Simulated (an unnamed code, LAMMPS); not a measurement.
# Glassy 76SiO2-24K2O (mol %) (114 atoms): cheaper and dearer calculations compared, part 2 of 3

Aim: see how far forces, energy, pressure and gap of glassy 76SiO2-24K2O (mol %) (114 atoms) move when the settings change, and what each change costs. A setting counts as converged where the r.m.s. difference of forces stays under 1 % of the r.m.s. force.

unnamed code; Kohn-Sham DFT, PBE, PAW (set soft_2), plane waves.

The cell: 29 Si, 18 K and 67 O. The quench rate of 25 K/ps is orders of magnitude faster than experiment. The network of bonds at the start is that of the classical potential that made the cell. Sampling is at Γ alone, for a cell whose shortest periodic width is 12 Å.

So far. Step 4 (Dispersion D3(BJ)+ATM): Forces differ from the reference by 9.0 meV/Å r.m.s., 1.1 % of their size; the pressure by -1.5 GPa.

### 5. Cutoff 350 eV

The basis is cut, and this run measures the price in accuracy. It goes from 420 to 350 eV.

This step: Kohn-Sham DFT, PBE, PAW (set soft_2), plane waves (unnamed code).

input.yaml

```yaml
crystal:
  lattice:
    - [12.03907, 0.0, 0.0]
    - [0.0, 12.03907, 0.0]
    - [0.0, 0.0, 12.03907]
  atoms:
    [... the 114 atom lines of step 3 ...]
kpoints:
  mp_grid: { grid: [1, 1, 1] }
hamiltonian:
  xc: pbe
scf:
  occupations: { method: fixed }
output:
  forces: true
  stress: true
  populations: intrinsic
  dos:
    method: { smearing: { sigma: 0.08 } }
    de: 0.1
    projected: { site_lists: { K: [K], O: [O], Si: [Si] } }
  eigenvalues: true
basis:
  ecutwfc: "350 eV"
```

Launch:

```sh
> dft run input.yaml --threads 8 --pin off --max-ram 15872MiB --backend cpu --events-out ev --progress --plain --runs-dir out
```

What it wrote:

```text
Warning: basis.ecutwfc = 350 eV is below the records' recommended 420 eV, and the density's cutoff is lower with it unless basis.ecutrho_ratio is high enough to keep the records' density cutoff: compare with a run at a higher cutoff
[...]
Crystal: 114 atoms, lattice volume = 1744.933 Å³
Basis set: ecut = 350 eV, 25821 PW (Γ), exchange–correlation on 150×150×150 points (8 copies of the dense FFT grid, shifted against one another)
Bands: 454, of which v1, the nominal top of the filled ones, is band 340 counted from 1 (339 counted from 0)
Symmetry: 1 space group operations
[...]
k-points: 1
[...]
SCF iter   1: F=—  HF=-84246.565325 eV  |F-HF|=—  |Δ(HF+E_count)|=         —  Δρ=5.24e-3  dr2=1.78e-1  ethr=1.77e-3  ⟨swp⟩=4.0  Hψ=1739  notcnv=0  defer=111
[...]
SCF iter   9: F=—  HF=-84246.595622 eV  |F-HF|=—  |Δ(HF+E_count)|=   5.26e-7  Δρ=3.50e-6  dr2=1.74e-7  ethr=1.47e-11  ⟨swp⟩=19.0  Hψ=3259  notcnv=0
SCF iter  10: F=-84246.595622 eV  HF=-84246.595622 eV  |F-HF|=2.88e-9  |Δ(HF+E_count)|=   1.28e-8  Δρ=1.04e-6  dr2=1.32e-8  ethr=1.47e-11  ⟨swp⟩=5.0  Hψ=1576  notcnv=0
SCF 1 converged in 10 iterations: F = -84246.595622 eV  dr2 = 1.32e-8
[...]
SCF converged after 10 iterations
Free energy (F): -84246.595622 eV
[...]
Internal energy: -84246.595622 eV  (E = F + TS)
E sigma→0 (E₀):  -84246.595622 eV
Fermi energy:    4.180466 eV
[...]
Σ components = -84246.595622   (vs F -84246.595622, Δ=0.00e0)
--- Forces (eV/Å), atoms counted from 1 ---
  atom   1  Si    -0.27884052     0.18639434    -0.44258741
  atom   2  Si     0.70741049    -0.58761229     1.07092790
  atom   3  Si     0.43314606    -0.97446526    -0.89829612
  atom   4  Si    -0.72465775     0.55668466    -0.04632885
[...]
atom 114  O      0.15053530    -0.11225329    -0.82245212
  max |Σ_I F_I| component: 1.82e-4 eV/Å
--- Stress (GPa, compression-positive) ---
        5.329642      -0.238252      -0.056918
       -0.238252       5.367858      -0.417772
       -0.056918      -0.417772       5.273670
  P = ⅓ Tr σ = 5.3237 GPa (53.237 kbar)
--- Band table (eV) ---
[...]
--- intrinsic populations: 114 sites ---
  site symbol       q [e]
     0     Si      2.3296
     1     Si      2.2427
     2     Si      2.2457
[...]
113      O      6.9113
  spilling = -0.000000 (of n_electrons = 680.000000)
```

It took 7.5 s on 8 threads of Intel Xeon 6975P-C (Granite Rapids), shared host; peak memory 2 GiB.

The program notes that the cutoff lies under the one recommended for these potentials.

Forces differ from the reference by 6.1 meV/Å r.m.s., 0.72 % of their size, within a tolerance of 1 %; the energy by +54 meV/atom and the pressure by -0.072 GPa.

### 6. Functional BLYP

BLYP pairs Becke exchange with LYP correlation, a common choice for molecules and liquids; it tends to underbind solids.

This step: Kohn-Sham DFT, BLYP, PAW (set soft_2), plane waves (unnamed code).

input.yaml: that of step 5 with these lines changed.

```diff
@@ -10,3 +10,3 @@
 hamiltonian:
-  xc: pbe
+  xc: blyp
 scf:
@@ -22,3 +22 @@
   eigenvalues: true
-basis:
-  ecutwfc: "350 eV"
```

What it wrote:

```text
[...]
Crystal: 114 atoms, lattice volume = 1744.933 Å³
Basis set: ecut = 420 eV, 34049 PW (Γ), exchange–correlation on 162×162×162 points (8 copies of the dense FFT grid, shifted against one another)
Bands: 454, of which v1, the nominal top of the filled ones, is band 340 counted from 1 (339 counted from 0)
Symmetry: 1 space group operations
[...]
k-points: 1
[...]
SCF iter   1: F=—  HF=-84599.902520 eV  |F-HF|=—  |Δ(HF+E_count)|=         —  Δρ=1.35e-2  dr2=2.00e0  ethr=1.77e-3  ⟨swp⟩=5.0  Hψ=1636  notcnv=0  defer=111
[...]
SCF iter   9: F=—  HF=-84599.338785 eV  |F-HF|=—  |Δ(HF+E_count)|=   6.51e-7  Δρ=5.98e-6  dr2=4.94e-7  ethr=1.68e-10  ⟨swp⟩=2.0  Hψ=657  notcnv=0  defer=109
SCF iter  10: F=-84599.338785 eV  HF=-84599.338785 eV  |F-HF|=1.71e-8  |Δ(HF+E_count)|=   6.64e-8  Δρ=9.57e-7  dr2=1.99e-8  ethr=1.47e-11  ⟨swp⟩=17.0  Hψ=3285  notcnv=0
SCF 1 converged in 10 iterations: F = -84599.338785 eV  dr2 = 1.99e-8
[...]
SCF converged after 10 iterations
Free energy (F): -84599.338785 eV
[...]
Internal energy: -84599.338785 eV  (E = F + TS)
E sigma→0 (E₀):  -84599.338785 eV
Fermi energy:    4.438332 eV
[...]
Σ components = -84599.338785   (vs F -84599.338785, Δ=0.00e0)
--- Forces (eV/Å), atoms counted from 1 ---
  atom   1  Si    -0.29676617     0.14580355    -0.47930187
  atom   2  Si     0.72198445    -0.59382784     1.08352612
  atom   3  Si     0.37355014    -0.94348686    -0.85039858
  atom   4  Si    -0.72601144     0.53987647    -0.02378567
[...]
atom 114  O      0.14531449    -0.12455815    -0.83146113
  max |Σ_I F_I| component: 3.61e-4 eV/Å
--- Stress (GPa, compression-positive) ---
        6.617179      -0.196463      -0.022802
       -0.196463       6.675313      -0.425349
       -0.022804      -0.425350       6.580150
  P = ⅓ Tr σ = 6.6242 GPa (66.242 kbar)
--- Band table (eV) ---
[...]
--- intrinsic populations: 114 sites ---
  site symbol       q [e]
     0     Si      2.3102
     1     Si      2.2264
     2     Si      2.2296
[...]
113      O      6.9181
  spilling = 0.000000 (of n_electrons = 680.000000)
```

The job ended after 9.2 s (8 threads; peak memory 2.5 GiB).

Forces differ from the reference by 21 meV/Å r.m.s., 2.5 % of their size; the pressure by +1.2 GPa and the gap by +0.0091 eV.

### 7. Functional r2SCAN (500 eV)

The meta-GGA r2SCAN uses the kinetic energy density as well as the density and its gradient. Besides, the cutoff goes from 420 to 500 eV.

This step: Kohn-Sham DFT, r2SCAN, PAW (set soft_2), plane waves (unnamed code).

input.yaml, the sections that differ from step 6:

```yaml
hamiltonian:
  xc: r2scan
output:
  forces: true
  stress: true
  populations: true
  dos:
    method: { smearing: { sigma: 0.15 } }
    de: 0.1
    projected: { site_lists: { K: [K], O: [O], Si: [Si] } }
  eigenvalues: true
# crystal, kpoints, scf: as in step 6
```

What it wrote:

```text
[...]
Crystal: 114 atoms, lattice volume = 1744.933 Å³
Basis set: ecut = 500 eV, 44059 PW (Γ), exchange–correlation on 360×360×360 points (64 copies of the dense FFT grid, shifted against one another)
Bands: 454, of which v1, the nominal top of the filled ones, is band 340 counted from 1 (339 counted from 0)
Symmetry: 1 space group operations
[...]
k-points: 1
[...]
SCF iter   1: F=—  HF=-84523.721793 eV  |F-HF|=—  |Δ(HF+E_count)|=         —  Δρ=6.93e-3  dr2=9.11e-1  dr2_τ=8.37e0  ethr=1.77e-3  ⟨swp⟩=4.0  Hψ=1761  notcnv=0  defer=111
[...]
SCF iter   9: F=—  HF=-84526.632600 eV  |F-HF|=—  |Δ(HF+E_count)|=   5.29e-7  Δρ=2.38e-6  dr2=1.10e-7  dr2_τ=1.12e-8  ethr=1.52e-10  ⟨swp⟩=2.0  Hψ=660  notcnv=0  defer=109
SCF iter  10: F=-84526.632601 eV  HF=-84526.632601 eV  |F-HF|=2.91e-11  |Δ(HF+E_count)|=   1.23e-7  Δρ=1.64e-6  dr2=4.23e-8  dr2_τ=5.33e-9  ethr=1.47e-11  ⟨swp⟩=19.0  Hψ=3237  notcnv=0
SCF 1 converged in 10 iterations: F = -84526.632601 eV  dr2 = 4.23e-8
[...]
SCF converged after 10 iterations
Free energy (F): -84526.632601 eV
[...]
Internal energy: -84526.632601 eV  (E = F + TS)
E sigma→0 (E₀):  -84526.632601 eV
Fermi energy:    3.811225 eV
[...]
Σ components = -84526.632601   (vs F -84526.632601, Δ=0.00e0)
--- Forces (eV/Å), atoms counted from 1 ---
  atom   1  Si    -0.27595631     0.09106443    -0.46907294
  atom   2  Si     0.72206799    -0.57023052     1.09755793
  atom   3  Si     0.45749803    -1.00823657    -0.89776592
  atom   4  Si    -0.74424271     0.55239893    -0.10161094
[...]
atom 114  O      0.11489766    -0.07065153    -0.67858647
  max |Σ_I F_I| component: 1.63e-4 eV/Å
--- Stress (GPa, compression-positive) ---
        1.578310      -0.274882      -0.043479
       -0.274883       1.538459      -0.422325
       -0.043481      -0.422324       1.395332
  P = ⅓ Tr σ = 1.5040 GPa (15.040 kbar)
--- Band table (eV) ---
[...]
--- Löwdin populations: 114 sites ---
  site symbol       q [e]
     0     Si      2.2487
     1     Si      2.1617
     2     Si      2.1654
[...]
113      O      6.8430
  spilling = 0.011233 (of n_electrons = 680.000000)
```

It took 18 s on 8 threads; peak memory 5 GiB.

Forces differ from the reference by 142 meV/Å r.m.s., 17 % of their size; the pressure by -3.9 GPa and the gap by +0.51 eV. It took 18 s and 10 cycles; the reference's time can't be set against it, since the two runs asked for unlike analyses.

### 8. Accuracy high

The program's preset is set to high. The cutoff stays at 420 eV, so this doesn't test the plane-wave basis.

This step: Kohn-Sham DFT, PBE, PAW (set soft_2), plane waves (unnamed code).

input.yaml, the sections that differ from step 7:

```yaml
hamiltonian:
  xc: pbe
output:
  forces: true
  stress: true
  populations: true
  dos:
    method: { smearing: { sigma: 0.1 } }
    de: 0.1
    projected: { site_lists: { K: [K], O: [O], Si: [Si] } }
  eigenvalues: true
accuracy: high
# crystal, kpoints, scf: as in step 7
```

What it wrote:

```text
[...]
Crystal: 114 atoms, lattice volume = 1744.933 Å³
Basis set: ecut = 420 eV, 34049 PW (Γ), exchange–correlation on 192×192×192 points (8 copies of the dense FFT grid, shifted against one another)
Bands: 454, of which v1, the nominal top of the filled ones, is band 340 counted from 1 (339 counted from 0)
Symmetry: 1 space group operations
[...]
k-points: 1
[...]
SCF iter   1: F=—  HF=-84252.714231 eV  |F-HF|=—  |Δ(HF+E_count)|=         —  Δρ=1.84e-3  dr2=9.98e-2  ethr=1.77e-3  ⟨swp⟩=4.0  Hψ=1749  notcnv=0  defer=111
[...]
SCF iter  11: F=—  HF=-84252.715642 eV  |F-HF|=—  |Δ(HF+E_count)|=  9.46e-10  Δρ=2.74e-7  dr2=1.29e-9  ethr=2.05e-12  ⟨swp⟩=2.0  Hψ=667  notcnv=0
SCF iter  12: F=-84252.715642 eV  HF=-84252.715642 eV  |F-HF|=1.46e-10  |Δ(HF+E_count)|=   1.12e-9  Δρ=1.17e-7  dr2=2.40e-10  ethr=1.00e-12  ⟨swp⟩=5.0  Hψ=1384  notcnv=0
SCF 1 converged in 12 iterations: F = -84252.715642 eV  dr2 = 2.40e-10
[...]
SCF converged after 12 iterations
Free energy (F): -84252.715642 eV
[...]
Internal energy: -84252.715642 eV  (E = F + TS)
E sigma→0 (E₀):  -84252.715642 eV
Fermi energy:    4.181724 eV
[...]
Σ components = -84252.715642   (vs F -84252.715642, Δ=0.00e0)
--- Forces (eV/Å), atoms counted from 1 ---
  atom   1  Si    -0.27562633     0.17464280    -0.44815210
  atom   2  Si     0.70754030    -0.58495238     1.07047787
  atom   3  Si     0.42670408    -0.97211734    -0.88972537
  atom   4  Si    -0.72570514     0.55776546    -0.04826258
[...]
atom 114  O      0.14432501    -0.11625432    -0.82584609
  max |Σ_I F_I| component: 1.49e-5 eV/Å
--- Stress (GPa, compression-positive) ---
        5.411475      -0.243701      -0.052923
       -0.243700       5.435941      -0.417751
       -0.052922      -0.417750       5.340817
  P = ⅓ Tr σ = 5.3961 GPa (53.961 kbar)
--- Band table (eV) ---
[...]
--- Löwdin populations: 114 sites ---
  site symbol       q [e]
     0     Si      2.3170
     1     Si      2.2295
     2     Si      2.2332
[...]
113      O      6.8103
  spilling = 0.011335 (of n_electrons = 680.000000)
```

Elapsed: 9.8 s, on 8 threads; peak memory 2.7 GiB.

Forces differ from the reference by 0.015 meV/Å r.m.s., 0.0018 % of their size, well within a tolerance of 1 %.

### 9. Support functions low

With localised support functions most steps grow linearly with size, though the diagonalisation grows faster unless the density matrix is cut; this run measures error and cost at this size.

This step: Kohn-Sham DFT, PBE, PAW (set soft_2), localised support functions (low) (unnamed code).

input.yaml: that of step 8 with these lines changed.

```diff
@@ -13,2 +13,4 @@
   occupations: { method: fixed }
+  eigensolver: { kind: { support_functions: { accuracy: low } } }
+  max_iter: 150
 output:
@@ -22,2 +24 @@
   eigenvalues: true
-accuracy: high
```

What it wrote:

```text
Warning: scf.eigensolver.kind.support_functions: disabling space-group detection — the functions' gradient is summed over unrotated k-points, so no spatial operation reduces the k-mesh or symmetrises the density; time reversal is kept, so that k and −k are solved as one point where they differ and the mesh holds both, and exact exchange and, on two spinor components, a DFT+U term hold to it where the run has them: [...]
settings of this run that can trade accuracy for cost: scf.eigensolver.kind.support_functions; scf.eigensolver.kind.support_functions.accuracy: low [...]
[...]
Crystal: 114 atoms, lattice volume = 1744.933 Å³
Basis set: ecut = 420 eV, 34049 PW (Γ), exchange–correlation on 180×180×180 points (8 copies of the dense FFT grid, shifted against one another)
Bands: 408, of which v1, the nominal top of the filled ones, is band 340 counted from 1 (339 counted from 0)
Symmetry: 1 space group operations
k-points: 1
[...]
SCF iter   1: F=—  HF=-84238.033530 eV  |F-HF|=—  |Δ(HF+E_count)|=         —  Δρ=9.08e-2  dr2=1.71e2  ethr=1.00e-1
[...]
SCF iter  12: F=—  HF=-84253.180545 eV  |F-HF|=—  |Δ(HF+E_count)|=   3.97e-3  Δρ=4.38e-5  dr2=4.23e-5  ethr=1.51e-8  κ⁻¹=5.7e-5(r=7)
SCF iter  13: F=-84253.183502 eV  HF=-84253.183503 eV  |F-HF|=1.60e-6  |Δ(HF+E_count)|=   2.96e-3  Δρ=1.62e-5  dr2=7.31e-6  ethr=6.22e-9
SCF 1 converged in 13 iterations: F = -84253.229220 eV  dr2 = 7.31e-6
[...]
output.dos: on the support functions the solved levels are converged up to 6.758 eV from the Fermi level, so that the curves end at 6.204 eV, below the run's highest bands: a larger scf.n_extra_bands or scf.max_iter (beside forces or a stress its default or more) can extend them
SCF converged after 13 iterations
Stability not checked: this state was not tested for a lower state beside it, because the mixer in use, unlike msr1, does not test its closes by its own steps (another_mixer; see scf.mixing.algorithm and scf.lower_state_search)
Free energy (F): -84253.229220 eV
[...]
Internal energy: -84253.229220 eV  (E = F + TS)
E sigma→0 (E₀):  -84253.229220 eV
Fermi energy:    4.180634 eV
[...]
Σ components = -84253.229220   (vs F -84253.229220, Δ=0.00e0)
--- Forces (eV/Å), atoms counted from 1 ---
  atom   1  Si    -0.27609408     0.17466499    -0.44707687
  atom   2  Si     0.70858775    -0.58596035     1.07084210
  atom   3  Si     0.42709515    -0.97252121    -0.88918844
  atom   4  Si    -0.72671943     0.55790064    -0.04775922
[...]
atom 114  O      0.14479979    -0.11551878    -0.82584838
  max |Σ_I F_I| component: 4.96e-3 eV/Å
--- Stress (GPa, compression-positive) ---
        5.418200      -0.244265      -0.052920
       -0.244265       5.443767      -0.417763
       -0.052920      -0.417763       5.348397
  P = ⅓ Tr σ = 5.4035 GPa (54.035 kbar)
--- Band table (eV) ---
[...]
--- Löwdin populations: 114 sites ---
  site symbol       q [e]
     0     Si      2.3176
     1     Si      2.2301
     2     Si      2.2338
[...]
113      O      6.8097
  spilling = 0.011367 (of n_electrons = 680.000000)
[...]
```

It took 58 s on 8 threads; peak memory 4.3 GiB; 7.4 min of CPU time.

The program notes that the band table was not solved further than the SCF left it and it switched symmetry off.

Keys that differ from the reference: support_functions.accuracy = "low" and scf.max_iter = 150.

Forces differ from the reference by 0.6 meV/Å r.m.s., 0.070 % of their size, well within a tolerance of 1 %; the energy by -4.5 meV/atom. It took 58 s and 13 cycles; the reference's time can't be set against it, since the two runs asked for unlike analyses.

### 10. Another try, on a changed input

The input is spoilt on purpose; the run shows how that looks.

This step: Kohn-Sham DFT, PBE, PAW (set soft_2), localised support functions (medium) (unnamed code).

input.yaml, the sections that differ from step 9:

```yaml
scf:
  occupations: { method: fixed }
  eigensolver: { kind: { support_functions: { accuracy: medium, radius: 2.0 } } }
  max_iter: 75
output:
  forces: true
# crystal, kpoints, hamiltonian: as in step 9
```

What it wrote:

```text
Warning: scf.eigensolver.kind.support_functions: disabling space-group detection — the functions' gradient is summed over unrotated k-points, so no spatial operation reduces the k-mesh or symmetrises the density; time reversal is kept, so that k and −k are solved as one point where they differ and the mesh holds both, and exact exchange and, on two spinor components, a DFT+U term hold to it where the run has them: [...]
Warning: basis.ecutwfc = 464 eV, auto-derived: no grid that the accuracy of the support functions lays serves the files at the lower one that their records recommend; a deck with other species or settings can derive another value
settings of this run that can trade accuracy for cost: scf.eigensolver.kind.support_functions [...]
Engine: dft, x86_64-unknown-linux-gnu
Pseudopotentials: kind: paw
Pseudopotential: Si, paw, valence charge 4, recommended cutoff 420 eV (normal), Si.paw
Pseudopotential: K, paw, valence charge 9, recommended cutoff 420 eV (normal), K.paw
Pseudopotential: O, paw, valence charge 6, recommended cutoff 420 eV (normal), O.paw
[... 5 lines on functional and potentials left out ...]
Error: SCF: the radius of support functions is under 3.57 Å, the least for these sites at the functions' level (scf.eigensolver.kind.support_functions.accuracy). Use scf.eigensolver.kind: auto, or type scf.eigensolver.kind.support_functions.radius at least as long, [...]
```

It took 2.1 s on 8 threads; peak memory 0.38 GiB.

The program refuses radii under 3.57 Å for these atoms at this level.

(Part 2 of 3 ends here.)

[Logs are printed without paths, hosts, clocks, repeated set-up lines and the standing remarks that a program may print on its own settings, such as how far it seeks lower states.]

[Hosts, paths, dates, database ids (printed as entryN), source tags and the programs' standing remarks are cut or masked in the printed files.]
